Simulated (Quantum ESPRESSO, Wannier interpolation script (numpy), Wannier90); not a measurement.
# Spin Hall response of 1T WSe2 monolayer, part 2 of 3

How well does 1T WSe2 monolayer turn a charge current into a spin current?

Quantum ESPRESSO and Wannier90; PBE, plane waves, spinors with spin–orbit coupling; Wannier interpolation.

So far. Step 3 (Relaxation): Over 8 geometries the lattice constant goes from 3.310 to 3.279 Å and the thickness between the outer atoms from 3.41 to 3.47 Å; the total force ends at 0.014 eV/Å. Step 4 (SCF on spinors): The run, held to time reversal, converged; its Fermi energy lies at 2.95 eV on this program's zero.

### Step 8. Wannier90

Level of this step: PBE plane-wave DFT on spinors with spin-orbit coupling, PseudoDojo norm-conserving fully relativistic potentials; Wannier functions (Wannier90).

The subspace is chosen for smoothness across the zone with the frozen states kept; with no localisation steps the functions are the projections of the trial orbitals on that subspace.

Contents of w.win:

```
num_wann = 28
num_bands = 94
exclude_bands = 1-28
dis_win_max = 24.21
dis_froz_max = 5.95
dis_num_iter = 40
dis_conv_tol = 1e-7
dis_mix_ratio = 0.8
num_iter = 0
conv_tol = 1e-6
conv_window = 4
num_print_cycles = 50
guiding_centres = true
spinors = true
spn_formatted = true
write_u_matrices = true
begin projections
f=0.000000,-0.000000,0.500000:s;d
f=0.333333,0.666667,0.606658:s;p
f=0.666667,0.333333,0.393342:s;p
end projections
begin unit_cell_cart
ang
 3.27871242 0.00000000 0.00000000
 -1.63935621 2.83944825 0.00000000
 0.00000000 0.00000000 16.25000000
end unit_cell_cart
begin atoms_frac
W 0.00000000 -0.00000000 0.50000000
Se 0.33333333 0.66666667 0.60665798
Se 0.66666667 0.33333333 0.39334202
end atoms_frac
mp_grid = 5 5 1
begin kpoints
 0.0000000000 0.0000000000 0.0000000000
 0.0000000000 0.2000000000 0.0000000000
 0.0000000000 0.4000000000 0.0000000000
 ... (the rest of the uniform mesh)
end kpoints
```

Command:

```sh
OMP_NUM_THREADS=1 mpirun -n 4 wannier90.x w > wannier90.out
```

Log:

```text
[excerpt: banners, tables of k-points and intermediate centres left out]
                                    SYSTEM
                                    ------
                              Lattice Vectors (Ang)
                    a_1     3.278712   0.000000   0.000000
                    a_2    -1.639356   2.839448   0.000000
                    a_3     0.000000   0.000000  16.250000
                   Unit Cell Volume:     151.28318  (Ang^3)
                        Reciprocal-Space Vectors (Ang^-1)
                    b_1     1.916358   1.106410  -0.000000
                    b_2     0.000000   2.212819   0.000000
                    b_3     0.000000  -0.000000   0.386658
 *----------------------------------------------------------------------------*
 |   Site       Fractional Coordinate          Cartesian Coordinate (Ang)     |
 +----------------------------------------------------------------------------+
 | w    1   0.00000   0.00000   0.50000   |    0.00000   0.00000   8.12500    |
 | se   1   0.33333   0.66667   0.60666   |   -0.00000   1.89297   9.85819    |
 | se   2   0.66667   0.33333   0.39334   |    1.63936   0.94648   6.39181    |
 *----------------------------------------------------------------------------*
                                ------------
[... cut ...]
  WF centre and spread   10  ( -0.000000,  0.000000,  8.125000 )     1.61474308
  WF centre and spread   11  (  0.000000,  0.000000,  8.125000 )     1.61474242
  WF centre and spread   12  ( -0.000000, -0.000000,  8.125000 )     1.61474242
  WF centre and spread   13  ( -0.000015,  1.892974,  9.842759 )     1.12054952
  WF centre and spread   14  ( -0.000015,  1.892974,  9.842759 )     1.12054950
  WF centre and spread   15  ( -0.000000,  1.892966,  9.888095 )     1.90466285
  WF centre and spread   16  ( -0.000000,  1.892966,  9.888095 )     1.90466278
  WF centre and spread   17  (  0.000015,  1.881417,  9.849942 )     1.77690577
  WF centre and spread   18  (  0.000015,  1.881417,  9.849942 )     1.77690570
  WF centre and spread   19  ( -0.000000,  1.904943,  9.849942 )     1.77692568
  WF centre and spread   20  ( -0.000000,  1.904943,  9.849942 )     1.77692562
  WF centre and spread   21  (  1.639371,  0.946474,  6.407241 )     1.12054951
  WF centre and spread   22  (  1.639371,  0.946474,  6.407241 )     1.12054953
  WF centre and spread   23  (  1.639357,  0.946483,  6.361905 )     1.90466281
  WF centre and spread   24  (  1.639357,  0.946483,  6.361905 )     1.90466288
  WF centre and spread   25  (  1.639341,  0.958031,  6.400058 )     1.77690573
  WF centre and spread   26  (  1.639341,  0.958031,  6.400058 )     1.77690579
  WF centre and spread   27  (  1.639356,  0.934505,  6.400058 )     1.77692565
  WF centre and spread   28  (  1.639356,  0.934505,  6.400058 )     1.77692571
  Sum of centres and spreads ( 13.114850, 22.715586,227.500000 )    47.56881819
         Spreads (Ang^2)       Omega I      =    36.631032075
        ================       Omega D      =     0.059253712
                               Omega OD     =    10.878532389
    Final Spread (Ang^2)       Omega Total  =    47.568818176
 Writing checkpoint file w.chk... done
 *---------------------------------------------------------------------------*
 |                               PLOTTING                                    |
 *---------------------------------------------------------------------------*
 *===========================================================================*
 *===========================================================================*
 All done: wannier90 exiting
```

Wannier90's subspace iteration was stopped at its cap, which is common practice; the check of the interpolation is the first test of the model.

Numbers from this step:

- gauge-invariant spread: 36.63 Å²
- diagonal spread: 0.05925 Å²
- off-diagonal spread: 10.88 Å²
- total spread: 47.57 Å²

### Step 9. Check of the interpolation

Before any sum the model is held against the path.

Contents of w.win:

```
(the same file with)
geninterp = true
```

Command:

```sh
OMP_NUM_THREADS=1 postw90.x w > geninterp.out
```

Log:

```text
[excerpt: banners, tables of k-points and intermediate centres left out]
                                    SYSTEM
                                    ------
                              Lattice Vectors (Ang)
                    a_1     3.278712   0.000000   0.000000
                    a_2    -1.639356   2.839448   0.000000
                    a_3     0.000000   0.000000  16.250000
                   Unit Cell Volume:     151.28318  (Ang^3)
                        Reciprocal-Space Vectors (Ang^-1)
                    b_1     1.916358   1.106410  -0.000000
                    b_2     0.000000   2.212819   0.000000
                    b_3     0.000000  -0.000000   0.386658
 *----------------------------------------------------------------------------*
 |   Site       Fractional Coordinate          Cartesian Coordinate (Ang)     |
 +----------------------------------------------------------------------------+
 | w    1   0.00000   0.00000   0.50000   |    0.00000   0.00000   8.12500    |
 | se   1   0.33333   0.66667   0.60666   |   -0.00000   1.89297   9.85819    |
 | se   2   0.66667   0.33333   0.39334   |    1.63936   0.94648   6.39181    |
 *----------------------------------------------------------------------------*
 *-------------------------------- POSTW90 -----------------------------------*
 |  Number of Wannier Functions               :                28             |
 |  Number of electrons per state             :                 1             |
 |  Scissor shift applied to conduction bands :             0.000             |
 |  Number of valence bands                   :       not defined             |
 |  Fermi energy (eV)                         :             0.000             |
 |  Output verbosity (1=low, 5=high)          :                 1             |
[... cut ...]
 *----------------------------------------------------------------------------*
 *----------------------------------------------------------------------------*
 *------------------------Generic Band Interpolation--------------------------*
 |  Compute Properties at given k-points      :                 T             |
 |  Calculate band gradients                  :                 F             |
 |  Write data into a single file             :                 T             |
 *----------------------------------------------------------------------------*
 *---------------------------------- K-MESH ----------------------------------*
 +----------------------------------------------------------------------------+
 |                    Distance to Nearest-Neighbour Shells                    |
 |                    ------------------------------------                    |
 |          Shell             Distance (Ang^-1)          Multiplicity         |
 |          -----             -----------------          ------------         |
 +----------------------------------------------------------------------------+
 | The b-vectors are chosen automatically                                     |
 | The following shells are used:                       1,  2                 |
 +----------------------------------------------------------------------------+
 |                        Shell   # Nearest-Neighbours                        |
 |                        -----   --------------------                        |
 |                          1               2                                 |
 |                          2               6                                 |
 +----------------------------------------------------------------------------+
 | Completeness relation is fully satisfied [Eq. (B1), PRB 56, 12847 (1997)]  |
 +----------------------------------------------------------------------------+
 |                  b_k Vectors (Ang^-1) and Weights (Ang^2)                  |
 |                  ----------------------------------------                  |
 |            No.         b_k(x)      b_k(y)      b_k(z)        w_b           |
 |            ---        --------------------------------     --------        |
 +----------------------------------------------------------------------------+
 |                           b_k Directions (Ang^-1)                          |
 |                           -----------------------                          |
 |            No.           x           y           z                         |
 |            ---        --------------------------------                     |
 +----------------------------------------------------------------------------+
 Reading restart information from file w.chk :
 written on   at 01:02:49 ... done
 *---------------------------------------------------------------------------*
 |                      Generic Band Interpolation routines                  |
 *---------------------------------------------------------------------------*
 |                                All done.                                  |
 *---------------------------------------------------------------------------*
 *===========================================================================*
 *===========================================================================*
 All done: postw90 exiting
```

Wannier model against the run's bands. The electronic bands at the labelled points (eV, zero at the Fermi level; # counts the bands kept):

```tsv
point	#11	#12	#13	#14	#15	#16	#17	#18
Γ	-0.54	-0.54	-0.51	-0.51	0.12	0.12	0.51	0.51
halfway	-1.64	-1.64	-1.51	-1.51	0.50	0.50	1.17	1.17
M	-2.24	-2.24	-1.31	-1.31	1.38	1.38	1.76	1.76
halfway	-3.07	-3.07	-0.71	-0.71	1.22	1.22	1.70	1.70
K	-3.99	-3.99	0.33	0.33	0.55	0.55	1.27	1.27
halfway	-2.22	-2.22	-0.73	-0.73	0.00	0.00	1.41	1.41
Γ	-0.54	-0.54	-0.51	-0.51	0.12	0.12	0.51	0.51
```

The same for DFT:

```tsv
point	#11	#12	#13	#14	#15	#16	#17	#18
Γ	-0.54	-0.54	-0.51	-0.51	0.12	0.12	0.51	0.51
M	-2.26	-2.26	-1.36	-1.36	1.53	1.53	2.03	2.03
K	-3.92	-3.92	0.30	0.30	0.50	0.50	1.11	1.11
Γ	-0.54	-0.54	-0.51	-0.51	0.12	0.12	0.51	0.51
```

Read from the output:

```yaml
miss_along_the_path_near_the_fermi_energy_r_m_s: 0.0508 eV
miss_along_the_path_near_the_fermi_energy_largest: 0.1633 eV
```

[end of part 2 of 3]

[Logs and program files are shortened in this print: banners, set-up blocks, solver, clock and traceback lines can be left out without a mark of their own.]

[Logs are printed without paths, hosts, clocks, repeated set-up lines and the standing remarks that a program may print on its own settings, such as how far it seeks lower states.]

[Hosts, paths, dates, database ids (printed as entryN), source tags and the programs' standing remarks are cut or masked in the printed files.]

[Where a cell is said to come from a database of computed structures, the database is the Materials Project.]

[Lattice constants of own cells that a recipe calls measured were typed without a cited source.]

[This study's Quantum ESPRESSO runs used version 7.5.]
